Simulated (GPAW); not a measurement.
Planning a run of GPAW 26.7.0 on InP (honeycomb monolayer). The input:

```python
import json
import numpy as np
from gpaw.mpi import world
from gpaw.response.g0w0 import G0W0

gw = G0W0('full.gpw',
    filename='gw',
    kpts=[0, 4],
    bands=(7, 11),
    ecut=48,
    nbands=127,
    truncation='2D',
    integrate_gamma='sphere',
    q0_correction=True,
    frequencies={'type': 'nonlinear', 'domega0': 0.15, 'omega2': 15.0},
    eta=0.1,
    nblocksmax=True)
gw.calculate()
res = {mode: {k: v for k, v in r.items() if k != 'sigma_eskwn'}
       for mode, r in gw.all_results.items()}

if world.rank == 0:
    with open('result.json', 'w') as f:
        json.dump(res, f, default=lambda x: x.tolist())
```

```sh
mpirun -n 8 gpaw python run.py
```

The stored states that it reads are on a 6×6×1 mesh. The cell holds 2 atoms: 1 In and 1 P. Cell: a = 4.130 Å, b = 4.130 Å, c = 11.400 Å, α = 90.0°, β = 90.0°, γ = 120.0°. Vacuum lies along c.

How long will it take on 8 MPI ranks of AMD EPYC 7R43, shared host, and how much memory?

It took 32 s; on shared hardware allow 16 s to 65 s. Peak host memory was 2.5 GiB.

The screening grows as filled bands × empty bands × pairs of k points, times the square of the screening basis for the matrix.

[Paths, hosts, dates, memory and timing lines, banners, echoed tables and standing remarks are left out of the program output.]

[Logs are printed without paths, hosts, clocks, repeated set-up lines and the standing remarks that a program may print on its own settings, such as how far it seeks lower states.]

[Runs of the session that timed out or met a known fault of the program may be left out.]

[Hosts, paths, dates, database ids (printed as entryN), source tags and the programs' standing remarks are cut or masked in the printed files.]
